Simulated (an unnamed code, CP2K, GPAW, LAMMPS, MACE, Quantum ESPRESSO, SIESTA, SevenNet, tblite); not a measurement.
## Finding the fault: CP2K, glassy 83P2O5-8BaO-8K2O (mol %) (75 atoms)

Program: CP2K 2026.2, a calculation on a cell of 20 P, 1 Ba, 2 K and 52 O, 13.9 Å³ an atom.

input.inp reads:

```
&GLOBAL
  PROJECT cell
  RUN_TYPE ENERGY_FORCE
  PRINT_LEVEL LOW
&END GLOBAL
&FORCE_EVAL
  METHOD QS
  STRESS_TENSOR ANALYTICAL
  &DFT
    BASIS_SET_FILE_NAME BASIS_MOLOPT_UZH
    POTENTIAL_FILE_NAME POTENTIAL_UZH
    &MGRID
      CUTOFF 600
      REL_CUTOFF 50
      NGRIDS 5
    &END MGRID
    &QS
      EPS_DEFAULT 1.0E-12
    &END QS
    &SCF
      SCF_GUESS ATOMIC
      EPS_SCF 1.0E-06
      MAX_SCF 60
      ADDED_MOS 14
      &DIAGONALIZATION
        ALGORITHM STANDARD
      &END DIAGONALIZATION
      &SMEAR ON
        METHOD FERMI_DIRAC
        ELECTRONIC_TEMPERATURE [K] 580
      &END SMEAR
      &MIXING
        METHOD BROYDEN_MIXING
        ALPHA 0.3
        NBROYDEN 8
      &END MIXING
      &PRINT
        &RESTART OFF
        &END RESTART
      &END PRINT
    &END SCF
    &XC
      &XC_FUNCTIONAL GGA
      &END XC_FUNCTIONAL
    &END XC
    &PRINT
      &MULLIKEN ON
      &END MULLIKEN
      &HIRSHFELD ON
        SHAPE_FUNCTION DENSITY
      &END HIRSHFELD
      &MO ON
        EIGENVALUES T
        OCCUPATION_NUMBERS T
        MO_INDEX_RANGE 209 232
        &EACH
          QS_SCF 0
        &END EACH
        ADD_LAST NUMERIC
      &END MO
    &END PRINT
  &END DFT
  &SUBSYS
    &CELL
      A 10.13964 0.00000 0.00000
      B 0.00000 10.13964 0.00000
      C 0.00000 0.00000 10.13964
    &END CELL
    &COORD
      SCALED
      P 0.08868 0.61468 0.60758
      P 0.64453 0.10843 0.87626
      P 0.27822 0.12003 0.08374
      P 0.81104 0.59114 0.48666
      P 0.46270 0.53048 0.25459
      P 0.30271 0.41090 0.01848
      P 0.49650 0.77384 0.80287
      P 0.46810 0.47510 0.76448
      P 0.99168 0.78222 0.84082
      P 0.65682 0.83184 0.54966
[... 61 atom lines left out ...]
      O 0.83738 0.87807 0.34717
      O 0.04734 0.36313 0.30922
      O 0.16316 0.67647 0.16614
      O 0.64362 0.04617 0.22398
    &END COORD
    &KIND P
      BASIS_SET DZVP-MOLOPT-PBE-GTH-q5
      POTENTIAL GTH-PBE-q5
    &END KIND
    &KIND Ba
      BASIS_SET DZVP-MOLOPT-PBE-GTH-q10
      POTENTIAL GTH-PBE-q10
    &END KIND
    &KIND K
      BASIS_SET DZVP-MOLOPT-PBE-GTH-q9
      POTENTIAL GTH-PBE-q9
    &END KIND
    &KIND O
      BASIS_SET DZVP-MOLOPT-PBE-GTH-q6
      POTENTIAL GTH-PBE-q6
    &END KIND
  &END SUBSYS
  &PRINT
    &FORCES ON
    &END FORCES
    &STRESS_TENSOR ON
    &END STRESS_TENSOR
  &END PRINT
&END FORCE_EVAL
```

Started as:

```
$ OMP_NUM_THREADS=1 mpirun -np 4 cp2k.psmp -i input.inp > output.txt
```

What it wrote:

```text
*   ___                                                                       *
 *  /   \                                                                      *
 * [ABORT]                                                                     *
 *  \___/                    invalid value for enumeration:GGA                 *
 *    |                                                                        *
 *  O/|                                                                        *
 * /| |                                                                        *
```

The job ended after 0.71 s (4 MPI ranks of Arm Neoverse V1, shared host; peak memory 0.57 GiB).

Banners, paths, timers and routine set-up lines are dropped from the logs unmarked, and long logs keep their key lines alone; longer cuts are marked.

**Question.** Which part of the input is at fault, and how is it mended?

An unknown functional: functional gga. The sound run has functional pbe.

The program stopped at the start.

[Also dropped from logs without a mark: logging warnings of Python, and SIESTA's first energy breakdown and zero terms.]

[Logs are printed without paths, hosts, clocks, repeated set-up lines and the standing remarks that a program may print on its own settings, such as how far it seeks lower states.]

[Hosts, paths, dates, database ids (printed as entryN), source tags and the programs' standing remarks are cut or masked in the printed files.]

[This study's Quantum ESPRESSO runs used version 7.5.]
